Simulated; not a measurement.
# From contact to tunnelling in a linear Bi chain, part 2 of 4

How fast does the current decay across a gap in a linear Bi chain?

DFT PBE, plane waves, PAW; relaxation of a chain's period (the session's first sound run).

So far. Step 2 (The relaxed wire): The cell's length comes to 2.855 Å with no moment.

## (3) The perfect wire

This step: DFT PBE, plane waves, PAW; channels and complex bands of a perfect chain.

At the relaxed period the Bloch states of the perfect chain are found at each energy: those that move forward count the open channels, and those that decay describe how a disturbance dies away inside the wire itself. An energy step of 0.035 eV is under the 0.039 eV that the program asks for its thermal average at 300 K.

Contents of input.yaml:

```yaml
crystal:
  lattice:
    - [7.5, 0.0, 0.0]
    - [0.0, 7.5, 0.0]
    - [0.0, 0.0, 2.8550739522]
  atoms:
    - { symbol: Bi, position: [0.5, 0.5, 0.0] }
kpoints:
  mp_grid: { grid: [1, 1, 29] }
scf:
  occupations: { method: fermi_dirac, width: 0.05 }
hamiltonian:
  xc: pbe
output:
  transmission:
    e_range: [-2, 2]
    de: 0.035
    kmesh: [1, 1]
    reduced_basis: true
    leads: [[0, 0]]
```

The run is started by

```
dft run input.yaml --threads 4 --pin off --max-ram 8192MiB --backend cpu --events-out ev --progress --plain --runs-dir out
```

Numbers of over 12 decimals in the logs are rounded to 6 here.

Log:

```text
[...]
Crystal: 1 atoms, lattice volume = 160.598 Å³
Basis set: ecut = 420 eV, 3145 PW (Γ)
Bands: 12, of which v1, the nominal top of the filled ones, is band 8 counted from 1 (7 counted from 0)
Symmetry: 16 space group operations
[...]
k-points: 15 of 29
[...]
SCF iter   1: F=—  HF=-12395.375919 eV  |F-HF|=—  |Δ(HF+E_count)|=         —  Δρ=1.55e-3  dr2=7.25e-3  ethr=1.77e-3  ⟨swp⟩=6.2  Hψ=1237  notcnv=0
[...]
SCF iter   6: F=-12395.375206 eV  HF=-12395.375206 eV  |F-HF|=3.33e-9  |Δ(HF+E_count)|=   1.39e-7  Δρ=2.08e-6  dr2=2.39e-8  ethr=6.67e-10  ⟨swp⟩=3.9  Hψ=746  notcnv=0
SCF 1 converged in 6 iterations: F = -12395.375206 eV  dr2 = 2.39e-8
[...]
transmission: 4 of 24 steps passed
transmission: 8 of 24 steps passed
[...]
transmission: 24 of 24 steps passed
SCF converged after 6 iterations
Free energy (F): -12395.375206 eV
[...]
Internal energy: -12395.361238 eV  (E = F + TS)
E sigma→0 (E₀):  -12395.368222 eV
Entropy (-TS):   -0.013968 eV (-13.968 meV/atom)
Fermi energy:    -1.424776 eV
[...]
--- Band table (eV; the first three rows and the last of 15) ---
  k-point 0: bands = [... 4 lower, -23.7663, -13.1295, -2.9472, -2.9472, 1.4988, 3.0381, 4.4087, 4.8941]
  k-point 1: bands = [... 4 lower, -23.7702, -13.1077, -2.9217, -2.9217, 1.5199, 3.0594, 4.4292, 4.9164]
  k-point 2: bands = [... 4 lower, -23.7816, -13.0421, -2.8454, -2.8454, 1.5834, 3.1232, 4.4906, 4.9832]
  k-point 14: bands = [... 4 lower, -23.5716, -9.4396, -5.1133, 0.4464, 0.4464, 4.9903, 4.9903, 5.7283]
--- Transmission ---
  basis      : 497 plane waves across, 4 finite elements along
  points     : 1, standing for a mesh of 1 x 1
  filling    : by the input's occupations and mesh, since the crystals that have channels conduct as metals do. If one of these is a semiconductor, that mesh has misplaced its level
  energies   : 115 from -2.000000 to 1.990000 eV about the Fermi level, 0.035000 eV apart; the leads are filled to 0.000000 eV, and channels, transmission and decay are at -0.005000 eV
  crystal 0  : Bi1, at the sites [0, 0], period 2.8551 Å: whole cells are its period
    offset         : up to 0.0000 Å between an atom of the period and one for which it stands
    filled         : 27.0 meV under the level at which it is neutral
    channels       : 3.000000e0 a spin
    conductance    : 4.1323e14 S/m² at 300 K; may be off by some 0.0 % by where its bands' edges are placed, 0.0 % from the distance to neutral
```

Elapsed: 7 s, on 4 threads of Intel Xeon Platinum 8488C (Sapphire Rapids), shared host; peak memory 0.5 GiB.

Numbers from this step:

- energy at zero smearing: -12395.3682 eV
- channels at the energy nearest the Fermi level, one spin: 3
- conductance of the lead as this run defines it: 3.000 G₀
- band gap: 0 eV

Open channels of the lead, one spin against energy, zero at the Fermi level:

energy (eV), open channels of the lead, one spin and a bar from the least value:
```
   -2.000       1.00 
   -1.790       1.00 
   -1.615       1.00 
   -1.405       3.00 ##############################
   -1.195       3.00 ##############################
   -0.985       3.00 ##############################
   -0.810       3.00 ##############################
   -0.600       3.00 ##############################
   -0.390       3.00 ##############################
   -0.215       3.00 ##############################
   -0.005       3.00 ##############################
    0.205       3.00 ##############################
    0.415       3.00 ##############################
    0.590       3.00 ##############################
    0.800       3.00 ##############################
    1.010       3.00 ##############################
    1.185       3.00 ##############################
    1.395       3.00 ##############################
    1.605       3.00 ##############################
    1.815       3.00 ##############################
```

The slowest values at each energy, most degenerate partners merged, listed up to 1.5 1/Å. Table of Im kz of the slowest decaying states by energy, zero at the Fermi level:

| energy (eV) | decay 1 (Å⁻¹) | decay 2 (Å⁻¹) | decay 3 (Å⁻¹) | decay 4 (Å⁻¹) |
| --- | --- | --- | --- | --- |
| -2.0000 | 0.325 | 1.16 | 1.32 | 1.40 |
| -1.7550 | 0.228 | 1.13 | 1.30 | 1.38 |
| -1.5100 | 1.10 | 1.27 | 1.37 | 1.44 |
| -1.2650 | 1.07 | 1.24 | 1.35 | 1.41 |
| -0.9850 | 1.03 | 1.21 | 1.32 | 1.38 |
| -0.7400 | 0.997 | 1.19 | 1.30 | 1.36 |
| -0.4950 | 0.963 | 1.16 | 1.28 | 1.33 |
| -0.2500 | 0.928 | 1.13 | 1.26 | 1.31 |
| -0.0050 | 0.891 | 1.10 | 1.24 | 1.28 |
| 0.2400 | 0.853 | 1.07 | 1.21 | 1.25 |
| 0.4850 | 0.813 | 1.04 | 1.19 | 1.23 |
| 0.7650 | 0.765 | 1.00 | 1.16 | 1.19 |
| 1.0100 | 0.720 | 0.967 | 1.14 | 1.16 |
| 1.2550 | 0.672 | 0.932 | 1.11 | 1.13 |
| 1.5000 | 0.621 | 0.895 | 1.09 | 1.10 |
| 1.7450 | 0.565 | 0.858 | 1.06 | 1.07 |

By hand: the program gives 4.1323 × 10^14 S/m² over the cell's cross-section of 56.25 Å² = 5.625 × 10^-19 m², so one cell conducts 2.324 × 10^-4 S. Divided by G0 = 2e²/h = 7.748 × 10^-5 S this is 3.00 G0, a resistance of 4.30 kΩ.

At the computed energy nearest the Fermi level there are 3 channels a spin, and the thermal average gives 3.00 G₀.

## (4) Transmission, stretch of the bond -0.2 Å

This step: DFT PBE, plane waves, PAW; transmission of a junction in a chain.

System of this step: linear Bi chain. The cell holds 12 atoms: 12 Bi. Its edges and angles: a = 7.500 Å, b = 7.500 Å, c = 34.061 Å, α = 90.0°, β = 90.0°, γ = 90.0°. Vacuum lies along a and b. The structure's axis is c.

The cell is now read as a scatterer between two semi-infinite leads, named by two sites one period apart. The scattering states in its self-consistent potential are matched to the leads' states at each energy. One point across is taken, as for a wire in vacuum.

Contents of input.yaml:

```yaml
crystal:
  lattice:
    - [7.5, 0.0, 0.0]
    - [0.0, 7.5, 0.0]
    - [0.0, 0.0, 34.0608874262]
  atoms:
    - { symbol: Bi, position: [0.5, 0.5, 0.0] }
    - { symbol: Bi, position: [0.5, 0.5, 0.083822653] }
    - { symbol: Bi, position: [0.5, 0.5, 0.167645306] }
    - { symbol: Bi, position: [0.5, 0.5, 0.251467959] }
    - { symbol: Bi, position: [0.5, 0.5, 0.335290613] }
    - { symbol: Bi, position: [0.5, 0.5, 0.419113266] }
    - { symbol: Bi, position: [0.5, 0.5, 0.497064081] }
    - { symbol: Bi, position: [0.5, 0.5, 0.580886734] }
    - { symbol: Bi, position: [0.5, 0.5, 0.664709387] }
    - { symbol: Bi, position: [0.5, 0.5, 0.748532041] }
    - { symbol: Bi, position: [0.5, 0.5, 0.832354694] }
    - { symbol: Bi, position: [0.5, 0.5, 0.916177347] }
kpoints:
  mp_grid: { grid: [1, 1, 4] }
scf:
  occupations: { method: fermi_dirac, width: 0.05 }
hamiltonian:
  xc: pbe
output:
  transmission:
    e_range: [-2, 2]
    de: 0.035
    kmesh: [1, 1]
    reduced_basis: true
    leads: [[11, 0]]
  dos: { projected: true, e_range: [-4, 3] }
  write_potential: true
  write_density: true
  volumetric_format: npy
```

Log:

```text
[...]
Crystal: 12 atoms, lattice volume = 1915.925 Å³
Basis set: ecut = 420 eV, 37489 PW (Γ)
Bands: 108, of which v1, the nominal top of the filled ones, is band 90 counted from 1 (89 counted from 0)
Symmetry: 16 space group operations
[...]
k-points: 3 of 4
[...]
SCF iter   1: F=—  HF=-148744.432154 eV  |F-HF|=—  |Δ(HF+E_count)|=         —  Δρ=1.52e-3  dr2=9.20e-2  ethr=1.77e-3  ⟨swp⟩=7.0  Hψ=1231  notcnv=0  defer=1
[...]
SCF iter   7: F=-148744.423578 eV  HF=-148744.423578 eV  |F-HF|=3.20e-10  |Δ(HF+E_count)|=   1.70e-7  Δρ=1.04e-6  dr2=3.43e-8  ethr=5.56e-11  ⟨swp⟩=12.0  Hψ=1229  notcnv=0
SCF 1 converged in 7 iterations: F = -148744.423578 eV  dr2 = 3.43e-8
[...]
transmission: 43 of 258 steps passed
transmission: 86 of 258 steps passed
[...]
transmission: 258 of 258 steps passed
WARN: The output density's exchange-correlation potential varies sharply where the density is thin. Do not read a vacuum level from v_tot or v_xc, or from such a field of the output density. On a cell that repeats whose density bears no net charge and no dipole along the vacuum's axis use v_es (v_loc + v_h of the components); under efield.dipole_correction with no amplitude use v_es + v_field, which holds any externa [...]
SCF converged after 7 iterations
Free energy (F): -148744.423578 eV
[...]
Internal energy: -148744.323705 eV  (E = F + TS)
E sigma→0 (E₀):  -148744.373641 eV
Entropy (-TS):   -0.099872 eV (-8.323 meV/atom)
Fermi energy:    -1.395505 eV
[...]
--- Band table (eV) ---
  k-point 0: bands = [... 86 lower, -2.0313, -1.6986, -1.6986, -1.6433, -1.6433, -0.8260, -0.8260, -0.7662, ... 14 higher]
  k-point 1: bands = [... 86 lower, -1.8648, -1.8648, -1.4647, -1.4647, -1.4639, -1.0257, -1.0257, -0.5649, ... 14 higher]
  k-point 2: bands = [... 86 lower, -2.0140, -2.0140, -1.2735, -1.2735, -1.2249, -1.2249, -0.8766, -0.7704, ... 14 higher]
--- Transmission ---
  basis      : 497 plane waves across, 43 finite elements along
  points     : 1, standing for a mesh of 1 x 1
[...]
crystal 0  : Bi1, at the sites [11, 0], period 2.8551 Å, over 34.26 Å; its Hamiltonian steps by up to 9.3 meV
[...]
filled         : 23.8 meV under the level at which it is neutral
    channels       : 3.000000e0 a spin
[...]
junction   : crystal 0 to crystal 0, -1.43 to 29.78 Å
    transmission   : 2.921706e0 a spin
    error estimate : 6.324726e-4 a spin from the reduction of the transverse basis, at the most 2.474882e-3 at -1.335000 eV
    conductance    : 4.0242e14 S/m² at 300 K (4.0242e14 on every other energy)
    error estimate : 0.0 % from the energy spacing and 0.0 % from band edges of the leads and from resonances (wavevectors taken as independent; lower de), 0.0 % from the reduction of the transverse basis, 0.0 % from the steps of its leads' Hamiltonians or their offsets (lay more layers), 0.0 % from the distance to neutral
    resistance     : 6.5057e-5 Ω µm² beyond half of each lead's own
```

The job ended after 33 s (4 threads; peak memory 3.2 GiB; 2 min of CPU time).

Numbers from this step:

| Item | Value |
| --- | --- |
| energy at zero smearing | -148744.3736 eV |
| transmission at the energy nearest the Fermi level, one spin | 2.922 |
| step of the lead's Hamiltonian | 9.3 meV |
| conductance of the junction | 2.922 G₀ |

Transmission, one spin against energy, zero at the Fermi level:

energy (eV), transmission, one spin and a bar from the least value:
```
    -2.00       0.98 
    -1.90       0.98 
    -1.79       0.98 
    -1.69       0.98 
    -1.58       0.98 
    -1.48       1.81 #############
    -1.37       2.32 #####################
    -1.23       2.59 #########################
    -1.12       2.69 ##########################
    -1.02       2.74 ###########################
    -0.92       2.77 ############################
    -0.81       2.79 ############################
    -0.70       2.80 ############################
    -0.60       2.82 ############################
    -0.49       2.84 #############################
    -0.39       2.87 #############################
    -0.28       2.89 #############################
    -0.18       2.91 ##############################
    -0.07       2.92 ##############################
    -0.01       2.92 ##############################
     0.07       2.92 ##############################
     0.10       2.92 ##############################
     0.17       2.92 ##############################
     0.28       2.92 ##############################
     0.38       2.92 ##############################
     0.48       2.91 ##############################
     0.59       2.90 ##############################
     0.69       2.90 ##############################
     0.80       2.89 ##############################
     0.91       2.89 #############################
     1.01       2.89 #############################
     1.11       2.89 #############################
     1.22       2.88 #############################
     1.36       2.87 #############################
     1.47       2.85 #############################
     1.57       2.81 ############################
     1.68       2.75 ###########################
     1.78       2.61 #########################
     1.89       1.36 ######
     1.99       0.98
```

Open channels of the lead, one spin against energy, zero at the Fermi level:

| energy (eV) | open channels of the lead, one spin |
| --- | --- |
| -2.000 | 1 |
| -1.895 | 1 |
| -1.790 | 1 |
| -1.685 | 1 |
| -1.615 | 1 |
| -1.510 | 3 |
| -1.405 | 3 |
| -1.300 | 3 |
| -1.195 | 3 |
| -1.090 | 3 |
| -0.985 | 3 |
| -0.915 | 3 |
| -0.810 | 3 |
| -0.705 | 3 |
| -0.600 | 3 |
| -0.495 | 3 |
| -0.390 | 3 |
| -0.285 | 3 |
| -0.215 | 3 |
| -0.110 | 3 |
| -0.005 | 3 |
| 0.100 | 3 |
| 0.205 | 3 |
| 0.310 | 3 |
| 0.415 | 3 |
| 0.485 | 3 |
| 0.590 | 3 |
| 0.695 | 3 |
| 0.800 | 3 |
| 0.905 | 3 |
| 1.010 | 3 |
| 1.115 | 3 |
| 1.185 | 3 |
| 1.290 | 3 |
| 1.395 | 3 |
| 1.500 | 3 |
| 1.605 | 3 |
| 1.710 | 3 |
| 1.815 | 3 |
| 1.885 | 3 |

Projected DOS an atom over height of the atomic layer and energy from the Fermi level. Layers: Bi Bi Bi Bi Bi Bi Bi Bi Bi Bi Bi Bi (hydrogen named only where alone); broadened by a Gaussian of 0.15 eV, since few k-points sample the long cell.

Ten even steps from '_' (0.11 states/eV) to '@' (2.81 states/eV), each cell a mean:
```
--==--::::::::--==------
::----::::::::----::::::
..::--::....::--::..----
::::----::::----::::----
--..::--::::--::..--::::
::::::--::::--::::::::::
----::==::::==::--------
::--::--::::--::--::----
==----==::::==----==----
==--++==::::==++--======
++++##==----==##++++****
%%%%##==****==##%%%%####
==--==++@@@@++==--======
______..----..__________
________________________
________________________
________________________
________________________
________________________
________________________
____............________
________________________
```
Columns: height of the atomic layer (Å) from 2.86 to 34.1; rows upwards: energy from the Fermi level (eV) from -3.98 to 1.47.

By hand: the program gives 4.0242 × 10^14 S/m² over the cell's cross-section of 56.25 Å² = 5.625 × 10^-19 m², so one cell conducts 2.264 × 10^-4 S. Divided by G0 = 2e²/h = 7.748 × 10^-5 S this is 2.92 G0, a resistance of 4.42 kΩ.

The conductance is 2.92 G₀, with 3 channels a spin open in the lead. The lead's Hamiltonian steps by 9.3 meV, which the program lets pass, though it counts in the error estimate.

## (5) Transmission between the leads, stretch of the bond 0.3 Å

The bond is now opened by 0.3 Å, the other bonds kept.

The cell differs from the one that the last finished run ended in (c 34.061 → 34.561 Å).

input.yaml, the sections that differ from step 4:

```yaml
crystal:
  lattice:
    - [7.5, 0.0, 0.0]
    - [0.0, 7.5, 0.0]
    - [0.0, 0.0, 34.5608874262]
  atoms:
    - { symbol: Bi, position: [0.5, 0.5, 0.0] }
    - { symbol: Bi, position: [0.5, 0.5, 0.082609972] }
    - { symbol: Bi, position: [0.5, 0.5, 0.165219945] }
    - { symbol: Bi, position: [0.5, 0.5, 0.247829917] }
    - { symbol: Bi, position: [0.5, 0.5, 0.330439889] }
    - { symbol: Bi, position: [0.5, 0.5, 0.413049861] }
    - { symbol: Bi, position: [0.5, 0.5, 0.504340166] }
    - { symbol: Bi, position: [0.5, 0.5, 0.586950139] }
    - { symbol: Bi, position: [0.5, 0.5, 0.669560111] }
    - { symbol: Bi, position: [0.5, 0.5, 0.752170083] }
    - { symbol: Bi, position: [0.5, 0.5, 0.834780055] }
    - { symbol: Bi, position: [0.5, 0.5, 0.917390028] }
# kpoints, scf, hamiltonian, output: as in step 4
```

Log:

```text
[...]
Crystal: 12 atoms, lattice volume = 1944.050 Å³
Basis set: ecut = 420 eV, 38035 PW (Γ)
Bands: 108, of which v1, the nominal top of the filled ones, is band 90 counted from 1 (89 counted from 0)
Symmetry: 16 space group operations
[...]
k-points: 3 of 4
[...]
SCF iter   1: F=—  HF=-148744.501107 eV  |F-HF|=—  |Δ(HF+E_count)|=         —  Δρ=1.37e-3  dr2=1.31e-1  ethr=1.77e-3  ⟨swp⟩=6.0  Hψ=1164  notcnv=0  defer=1
[...]
SCF iter   7: F=-148744.495361 eV  HF=-148744.495361 eV  |F-HF|=4.48e-9  |Δ(HF+E_count)|=   1.75e-8  Δρ=1.19e-6  dr2=3.86e-8  ethr=5.56e-11  ⟨swp⟩=10.7  Hψ=1306  notcnv=0
SCF 1 converged in 7 iterations: F = -148744.495361 eV  dr2 = 3.86e-8
[...]
transmission: 44 of 264 steps passed
transmission: 88 of 264 steps passed
[...]
transmission: 264 of 264 steps passed
[...]
SCF converged after 7 iterations
Free energy (F): -148744.495361 eV
[...]
Internal energy: -148744.403817 eV  (E = F + TS)
E sigma→0 (E₀):  -148744.449589 eV
Entropy (-TS):   -0.091544 eV (-7.629 meV/atom)
Fermi energy:    -1.454044 eV
[...]
--- Band table (eV) ---
  k-point 0: bands = [... 86 lower, -2.1364, -1.7418, -1.7418, -1.6562, -1.6562, -0.9114, -0.9114, -0.8188, ... 14 higher]
  k-point 1: bands = [... 86 lower, -1.8839, -1.8839, -1.6279, -1.5018, -1.5018, -1.0842, -1.0842, -0.6452, ... 14 higher]
  k-point 2: bands = [... 86 lower, -2.0110, -2.0110, -1.3357, -1.3357, -1.2576, -1.2576, -1.0974, -0.9349, ... 14 higher]
--- Transmission ---
  basis      : 497 plane waves across, 44 finite elements along
  points     : 1, standing for a mesh of 1 x 1
[...]
filled         : 18.4 meV under the level at which it is neutral
    channels       : 3.000000e0 a spin
[...]
junction   : crystal 0 to crystal 0, -1.43 to 30.28 Å
    transmission   : 2.781988e0 a spin
[...]
conductance    : 3.8314e14 S/m² at 300 K (3.8314e14 on every other energy)
[...]
resistance     : 1.9009e-4 Ω µm² beyond half of each lead's own
```

Wall time 33 s (4 threads); peak memory 3.3 GiB.

This step gave:

| Quantity | Value |
| --- | --- |
| energy at zero smearing | -148744.4496 eV |
| transmission at the energy nearest the Fermi level, one spin | 2.782 |
| step of the lead's Hamiltonian | 11.2 meV |
| conductance of the junction | 2.782 G₀ |

Table of transmission, one spin by energy, zero at the Fermi level:

| energy (eV) | transmission, one spin |
| --- | --- |
| -2.000 | 0.935 |
| -1.895 | 0.938 |
| -1.790 | 0.940 |
| -1.685 | 0.943 |
| -1.615 | 0.944 |
| -1.510 | 1.08 |
| -1.405 | 1.68 |
| -1.300 | 1.98 |
| -1.195 | 2.19 |
| -1.090 | 2.34 |
| -0.985 | 2.44 |
| -0.915 | 2.48 |
| -0.810 | 2.52 |
| -0.705 | 2.54 |
| -0.600 | 2.57 |
| -0.495 | 2.61 |
| -0.390 | 2.66 |
| -0.285 | 2.70 |
| -0.215 | 2.73 |
| -0.110 | 2.76 |
| -0.005 | 2.78 |
| 0.100 | 2.79 |
| 0.135 | 2.79 |
| 0.205 | 2.79 |
| 0.310 | 2.78 |
| 0.415 | 2.77 |
| 0.485 | 2.76 |
| 0.590 | 2.75 |
| 0.695 | 2.74 |
| 0.800 | 2.73 |
| 0.905 | 2.73 |
| 1.010 | 2.73 |
| 1.115 | 2.72 |
| 1.185 | 2.71 |
| 1.290 | 2.69 |
| 1.395 | 2.66 |
| 1.500 | 2.61 |
| 1.605 | 2.53 |
| 1.710 | 2.40 |
| 1.815 | 2.05 |
| 1.885 | 0.962 |

Projected DOS an atom over height of the atomic layer and energy from the Fermi level. Layers: Bi Bi Bi Bi Bi Bi Bi Bi Bi Bi Bi Bi (hydrogen named only where alone); broadened by a Gaussian of 0.15 eV, since few k-points sample the long cell.

Ten even steps from '_' (0.08 states/eV) to '@' (2.64 states/eV), each cell a mean:
```
::::====----====::::----
--::--========--::--====
--::..--------..::--::::
----::--------::----::::
..==::::====::::==..----
::----::====::----::----
==::==::++++::==::==----
--::==::====::==::------
--==----++++----==--====
==++::++****++::++======
**++++%%****%%++++******
%%@@@@@@++++@@@@@@%%%%%%
======--....--==========
________________________
________________________
________________________
________________________
________________________
____....____....________
__....________....______
......________..........
________________________
```
Columns: height of the atomic layer (Å) from 2.86 to 34.6 (not evenly spaced); rows upwards: energy from the Fermi level (eV) from -3.98 to 1.47.

The conductance is 2.78 G₀, with 3 channels a spin open in the lead. The conductance is 0.95 times that of the last run that gave one. The lead's Hamiltonian steps by 11.2 meV, which the program lets pass, though it counts in the error estimate.

(Part 2 of 4 ends here.)

[Logs are printed without paths, hosts, clocks, repeated set-up lines and the standing remarks that a program may print on its own settings, such as how far it seeks lower states.]

[Hosts, paths, dates, database ids (printed as entryN), source tags and the programs' standing remarks are cut or masked in the printed files.]
